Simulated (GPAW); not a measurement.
# N K ELNES/XANES of rock-salt (TiN)₁₋ₓ(TaN)ₓ at x = 1 from DFT, part 2 of 2

Aim: the N K edge in rock-salt (TiN)₁₋ₓ(TaN)ₓ at x = 1, one member of a composition series.

GPAW 26.7.0; X-ray absorption from dipole matrix elements to empty bands, plane-wave PAW PBE.

So far. Step 2 (Ground state of the crystal): The mesh shows no gap, so the system is treated as a metal and the core electron is put at the Fermi level (neutral cell).

## Step 4: Spectrum with XCH, N atom 2

The holes are 6.1 Å apart. In GPAW the data set carries the hole's charge, so charge=0 means a charged cell and charge=-1 a neutral one. The excited electron is kept in the cell, where it fills the lowest empty states and screens the hole. After the field has converged, empty bands are computed with the density fixed and the dipole matrix elements are summed.

The absorber has 6 Ta at 2.17 Å (octahedral).

Contents of xas.py:

```python
import numpy as np
from ase import Atoms
from ase.parallel import parprint, paropen
from gpaw import GPAW, PW, FermiDirac, Mixer, MixerDif, setup_paths
from gpaw.test import gen
setup_paths.insert(0, '.')
gen('N', name='fch1s', xcname='PBE', corehole=(1, 0, 1), write_xml=True)
from gpaw.mpi import world
world.barrier()

atoms = Atoms('TaNTaNTaNTaNTaNTaNTaNTaN',
    cell=[[0, 4.34, 4.34],
     [4.34, 0, 4.34],
     [4.34, 4.34, 0]],
    scaled_positions=[[0, 0, 0],
     [0.75, 0.25, 0.25],
     [0, 0, 0.5],
     [0.75, 0.25, 0.75],
     [0, 0.5, 0],
     [0.75, 0.75, 0.25],
     [0, 0.5, 0.5],
     [0.75, 0.75, 0.75],
     [0.5, 0, 0],
     [0.25, 0.25, 0.25],
     [0.5, 0, 0.5],
     [0.25, 0.25, 0.75],
     [0.5, 0.5, 0],
     [0.25, 0.75, 0.25],
     [0.5, 0.5, 0.5],
     [0.25, 0.75, 0.75]],
    pbc=True)
atoms.calc = calc = GPAW(legacy_gpaw=True, mode=PW(500, force_complex_dtype=True), xc='PBE', setups={1: 'fch1s'},
    kpts={'size': (5, 5, 5), 'gamma': True}, occupations=FermiDirac(0.1),
    charge=-1, mixer=Mixer(0.1, 5, 50), maxiter=150,
    convergence={'density': 0.0001, 'eigenstates': 1e-6}, txt='scf.txt')
energy = atoms.get_potential_energy() + calc.get_reference_energy()
ef = calc.get_fermi_level()
out = dict(energy=energy, fermi=ef, forces=atoms.get_forces().tolist())
parprint(f'all-electron energy {energy:.4f} eV, Fermi level {ef:.4f} eV')
ev = np.array([[calc.get_eigenvalues(k, s) for k in range(len(calc.get_ibz_k_points()))] for s in range(calc.get_number_of_spins())])
out['homo'], out['lumo'], out['counts'] = ev[ev < ef].max(), ev[ev > ef].min(), sorted(set((ev < ef).sum((0, 2)).tolist()))
out['filled'] = (ev[:, 0] < ef).sum(1).tolist()

from ase.units import Ha
from gpaw.xas import dipole_matrix_elements
nb = int(calc.get_number_of_electrons() / 2) + 126
top, nb = nb, nb + 8 + nb // 12
nscf = calc.fixed_density(kpts={'size': (6, 6, 6), 'gamma': True}, nbands=nb,
    convergence={'bands': top, 'eigenstates': 5e-3}, maxiter=60, txt='nscf.txt')
cell = atoms.cell.array
ops = [cell.T @ U.T @ np.linalg.inv(cell.T) for U in nscf.wfs.kd.symmetry.op_scc]
E = np.arange(-6, 30, 0.1)
fwhm = np.interp(E, [4, 25], [0.9, 3.5])
Y, X, zero, highest = 0, 0, 1e9, 1e9
for spin in range(nscf.get_number_of_spins()):
    wfs = nscf.wfs
    mine = wfs.bd.get_slice()  # this rank's bands
    A = dipole_matrix_elements(wfs.setups[1])
    eps = np.zeros((wfs.kd.nibzkpts, nb))
    d = np.zeros((3, A.shape[1], wfs.kd.nibzkpts, nb), complex)
    for kpt in wfs.kpt_u:
        if kpt.s == spin and 1 in kpt.P_ani:
            eps[kpt.k, mine] = kpt.eps_n * Ha
            d[:, :, kpt.k, mine] = (kpt.weight * wfs.nspins / 2) ** 0.5 * np.inner(A, kpt.P_ani[1])
    world.sum(eps)
    world.sum(d)
    T = np.einsum('amkn,bmkn->abkn', d, d.conj()).real
    T = sum(np.einsum('ai,ijkn,bj->abkn', R, T, R) for R in ops) / len(ops)
    empty = eps > ef
    zero, highest = min(zero, eps[empty].min()), min(highest, eps[:, top - 1].min())
    lines = [(eps, T, empty)] if spin == 0 else lines + [(eps, T, empty)]
for eps, T, empty in lines:
    f = np.einsum('aakn->akn', T).reshape(3, -1)
    x = eps.ravel() - zero
    w = np.interp(x, E, fwhm) / 2.35482
    g = np.exp(-0.5 * ((E[:, None] - x) / w) ** 2) / (w * (2 * np.pi) ** 0.5)
    Y = Y + (f * empty.ravel()) @ g.T
    X = X + (f * ~empty.ravel()) @ g.T
out.update(E=E.round(2).tolist(), xas=Y.tolist(), xes=X.tolist(), zero=zero, valid=highest - zero, nk=len(eps), nb=nb)
for i in range(0, len(E), 10):
    parprint(f'{E[i]:7.2f}', *(f'{v:10.3e}' for v in Y[:, i]))
import json
with paropen('out.json', 'w') as f:
    json.dump(out, f)
```

Command:

```bash
$ OMP_NUM_THREADS=1 mpirun -n 4 gpaw python xas.py
```

Numbers of over 12 decimals in the logs are rounded to 6 here.

Output:

```text
Input parameters:
  charge: -1
  convergence: {density: 0.0001,
                eigenstates: 1e-06}
  kpts: {gamma: True,
         size: (5, 5, 5)}
  maxiter: 150
  mixer: {backend: pulay,
          beta: 0.1,
          method: separate,
          nmaxold: 5,
          weight: 50}
  mode: {ecut: 500.0,
         force_complex_dtype: True,
         name: pw}
  occupations: {fixmagmom: False,
                name: fermi-dirac,
                width: 0.1}
  setups: {1: fch1s}
  xc: PBE

Initialize ...

[... PAW data sets ...]

Reference energy: -3404813.044623  # eV

Spin-paired calculation

[... convergence settings ...]
Symmetries present (total): 8
  [... symmetry matrices ...]

125 k-points: 5 x 5 x 5 Monkhorst-Pack grid
18 k-points in the irreducible part of the Brillouin zone
       k-points in crystal coordinates                weights
   0:     0.00000000    0.00000000    0.00000000          1/125
   1:     0.00000000    0.20000000    0.20000000          2/125
   2:     0.00000000    0.40000000    0.40000000          2/125
   3:     0.20000000   -0.40000000   -0.40000000          4/125
   4:     0.20000000    0.20000000    0.00000000          4/125
   5:     0.20000000    0.20000000    0.20000000          8/125
   6:     0.20000000    0.40000000   -0.40000000          8/125
   7:     0.20000000    0.40000000    0.20000000          8/125
   8:     0.20000000    0.40000000    0.40000000          8/125
   9:     0.40000000   -0.20000000   -0.40000000          8/125
          ...
  17:     0.40000000    0.40000000    0.40000000          8/125

Wave functions: Plane wave expansion
  Cutoff energy: 500.000 eV
  Number of coefficients (min, max): 4111, 4161
  Pulay-stress correction: 0.000000 eV/Ang^3 (de/decut=0.000000)
  Using FFTW library
  Wavefunction extrapolation:
    Improved wavefunction reuse through dual PAW basis

Occupation numbers: Fermi-Dirac:
  width: 0.1000  # eV

Eigensolver
   Davidson(niter=2)

Densities:
  Coarse grid: 32*32*32 grid
  Fine grid: 64*64*64 grid
  Total Charge: 0.000000

Density mixing:
  Method: separate
  Backend: pulay
  Linear mixing parameter: 0.1
  old densities: 5
  Width of damping distribution: 1.1
  Damping of long wavelength oscillations: 50

[... Hamiltonian set-up ...]
Number of atoms: 16
Number of atomic orbitals: 136
Number of bands in calculation: 91
Number of valence electrons: 145
Bands to converge: occupied

... initialized

Initializing position-dependent things.

Density initialized from atomic densities
Creating initial wave functions:
  91 bands from LCAO basis set

                           N
                    N
                      N

               N    Ta    N
              Ta   N
               Ta   N
        Ta    N    Ta

            Ta
              Ta
       Ta

Atomic positions and initial magnetic moments

Positions:
   0 Ta     0.000000    0.000000    0.000000    ( 0.0000,  0.0000,  0.0000)
   1 N      2.170000    4.340000    4.340000    ( 0.0000,  0.0000,  0.0000)
   2 Ta     2.170000    2.170000    0.000000    ( 0.0000,  0.0000,  0.0000)
   3 N      4.340000    6.510000    4.340000    ( 0.0000,  0.0000,  0.0000)
   4 Ta     2.170000    0.000000    2.170000    ( 0.0000,  0.0000,  0.0000)
   5 N      4.340000    4.340000    6.510000    ( 0.0000,  0.0000,  0.0000)
   6 Ta     4.340000    2.170000    2.170000    ( 0.0000,  0.0000,  0.0000)
[...]
13 N      4.340000    2.170000    4.340000    ( 0.0000,  0.0000,  0.0000)
  14 Ta     4.340000    4.340000    4.340000    ( 0.0000,  0.0000,  0.0000)
  15 N      6.510000    4.340000    4.340000    ( 0.0000,  0.0000,  0.0000)

Unit cell:
           periodic     x           y           z      points  spacing
  1. axis:    yes    0.000000    4.340000    4.340000    32     0.1566
  2. axis:    yes    4.340000    0.000000    4.340000    32     0.1566
  3. axis:    yes    4.340000    4.340000    0.000000    32     0.1566

  Lengths:   6.137687   6.137687   6.137687
  Angles:   60.000000  60.000000  60.000000

Effective grid spacing dv^(1/3) = 0.1709

iter:   1  -187.340601
iter:   2  -176.838682   -0.53  -1.02
iter:   3  -168.038737   -0.10  -1.14
iter:   4  -168.152702   -0.90  -1.47
iter:   5  -168.247348   -1.56  -1.56
iter:   6  -168.372949   -1.29  -1.66
iter:   7  -168.268900   -2.21  -2.32
iter:   8  -168.267683   -3.02  -2.40
iter:   9  -168.252007c  -2.63  -2.48
iter:  10  -168.250701c  -3.80  -2.92
iter:  11  -168.250170c  -3.61  -2.98
iter:  12  -168.249369c  -4.51  -3.25
iter:  13  -168.249309c  -4.55  -3.58
iter:  14  -168.249371c  -5.09  -3.58
iter:  15  -168.249305c  -5.60  -3.84
iter:  16  -168.249319c  -5.85  -3.93
iter:  17  -168.249328c  -6.09c -4.52c

Converged after 17 iterations.

Dipole moment: (-0.202247, 0.000000, 0.000000) |e|*Ang

Energy contributions relative to reference atoms: (reference = -3404813.044623)

Kinetic:       +199.564817
Potential:     -188.259864
External:        +0.000000
XC:            -177.707713
Entropy (-ST):   -0.186260
Local:           -1.753437
SIC:             +0.000000
--------------------------
Free energy:   -168.342458
Extrapolated:  -168.249328

Showing only first 2 kpts
 Kpt  Band  Eigenvalues  Occupancy
  0    70     16.37167    1.22107
  0    71     16.37167    1.22107
  0    72     17.66133    0.00001
  0    73     17.98647    0.00000

  1    70     16.54460    0.43520
  1    71     16.74574    0.07175
  1    72     17.24025    0.00053
[...]
Fermi level: 16.41663

No gap
No difference between direct/indirect transitions

Forces in eV/Ang:
  0 Ta   -0.97563    0.00000    0.00000
  1 N    -0.00000    0.00000    0.00000
  2 Ta   -0.00000    0.97563    0.00000
  3 N     0.00000   -0.00000    0.00000
  4 Ta   -0.00000    0.00000    0.97563
  5 N     0.00000    0.00000   -0.00000
  6 Ta    0.00000   -0.00000   -0.00000
[...]
13 N     0.00000    0.00000    0.00000
 14 Ta    0.97563    0.00000    0.00000
 15 N     0.00000    0.00000    0.00000
Scalar-relativistic atomic PBE calculation for N (Nitrogen, Z=7)
Core hole in 1s state (1s occupation: 1.0)
300 radial gridpoints.
|------------------------------------------------|
|------------------------------------------------|
[... the atom generator's iteration count ...]

Energy contributions:
-------------------------
Kinetic:      +38.893141
XC:            -4.740592
Potential:    -73.160590
-------------------------
Total:        -39.008042

state      eigenvalue         ekin         rmax
-----------------------------------------------
1s^1.0 :   -16.784323    23.680985        0.144
2s^2.0 :    -1.344151     3.188451        0.910
2p^3.0 :    -0.921356     2.945085        0.787
-----------------------------------------------
(units: Bohr and Hartree)

Generating PAW setup
Kinetic energy of the core from tauc = 23.696066
Cutoffs:
rc(s)=1.140
rc(p)=1.000
rc(d)=1.090
rc(vbar)=1.120
rc(comp)=1.090
rc(nct)=1.140

Kinetic energy of the core states: 23.680985
Charge: 1.0
Core electrons: 1.0
Valence electrons: 5.0
Pseudo-core charge: 0.003697
Shape function alpha=8.417
Pseudo-electron charge 4.916039
state    eigenvalue         norm
--------------------------------
2s(2) :    -1.344151     1.101188
*s    :    -0.344151
2p(3) :    -0.921356     0.903322
*p    :     0.078644
*d    :     0.000000
--------------------------------

Diagonalizing with gridspacing h=0.050

state   all-electron     PAW
-------------------------------
2s:      -1.344151    -1.345632
2p:      -0.921356    -0.925433
*d:                   -0.065555
*f:                   -0.013847
-------------------------------
all-electron energy -3404981.2940 eV, Fermi level 16.4166 eV
[...]
27.00  1.519e-04  1.519e-04  1.519e-04
  28.00  1.755e-04  1.755e-04  1.755e-04
  29.00  1.681e-04  1.681e-04  1.681e-04
```

It took 1.9 min on 4 MPI ranks of AMD EPYC 9R14 (Zen 4), shared host; peak memory 0.57 GiB; 7.5 min of CPU time.

The N K spectrum, N atom 2, excited-electron core hole (neutral cell) (energy from the lowest empty level; intensity scaled to a mean of 1 over the first 20 eV):

```csv
E (eV),intensity
-2.0,0.00
-1.4,0.00
-0.8,0.01
-0.2,0.26
0.4,1.24
1.0,2.03
1.6,2.38
2.2,1.61
2.8,1.08
3.4,1.14
4.0,1.28
4.6,1.26
5.2,1.52
5.8,1.78
6.4,2.21
7.0,1.97
7.6,1.63
8.2,1.48
8.8,1.12
9.4,1.02
10.0,1.18
10.6,1.11
11.2,0.82
11.8,0.56
12.4,0.44
13.0,0.44
13.6,0.45
14.2,0.47
14.8,0.51
15.4,0.54
16.0,0.49
16.6,0.37
17.2,0.23
17.8,0.15
18.4,0.14
19.0,0.20
19.6,0.28
20.2,0.36
20.8,0.41
21.4,0.44
22.0,0.46
22.6,0.52
23.2,0.60
23.8,0.71
24.4,0.80
25.0,0.88
25.6,0.97
26.2,1.10
26.8,1.26
27.4,1.41
28.0,1.52
28.6,1.52
29.2,1.40
29.8,1.20
```

Main maxima below 24 eV (height): 1.5 eV (2.39), 3.9 eV (1.29), 6.5 eV (2.22), 10.2 eV (1.19) and 15.4 eV (0.54). A K edge sees empty p states; the first features are N p mixed into the empty d states of the Ta neighbours, and the broad ones above probably into the cations' higher empty bands.

The total-energy difference is 406.68 eV. One term is added: -7.82 eV, since the hole is spin-paired here and a spin-polarised one costs that much less in the free atom (computed apart). The photon energy is then 398.86 eV. The functional leaves an error of a few eV in such absolute values.

## Step 5: What came out

```
absorber and edge                               : N K, atom 2 of the ground-state input (counted from 1)
surroundings                                    : 6 Ta at 2.17 Å (octahedral)
highest intensity below 16 eV                   : 1.5 eV above the zero, height 2.39
photon energy of the zero, with the added terms : 398.9 eV (raw 406.7 eV; uncertain by a few eV)
```

**Reading.** The N K edge of atom 2, with 6 Ta at 2.17 Å (octahedral), has its highest intensity of the first 16 eV at 1.5 eV above the zero, near 400 eV in photon energy (uncertain by a few eV), 2.4 times the mean level of the first 20 eV (Gaussian full width 0.9 eV up to 4 eV, rising linearly to 3.5 eV at 25 eV). The holes are only 6.1 Å apart, so the shape is probably not converged with cell size; no larger cell was run here.

[Banner, clock and machine lines of the logs are left out without a mark of their own.]

[Logs are printed without paths, hosts, clocks, repeated set-up lines and the standing remarks that a program may print on its own settings, such as how far it seeks lower states.]

[Hosts, paths, dates, database ids (printed as entryN), source tags and the programs' standing remarks are cut or masked in the printed files.]

[Lists of maxima count a maximum above −3 eV only where it reaches 4 % of the highest in the window and stands out from its surroundings by 2 % of it (1.5 % where it reaches 55 %); shoulders and weaker maxima are passed over, and of the rest the first, up to two pre-edge ones and the few strongest are named.]
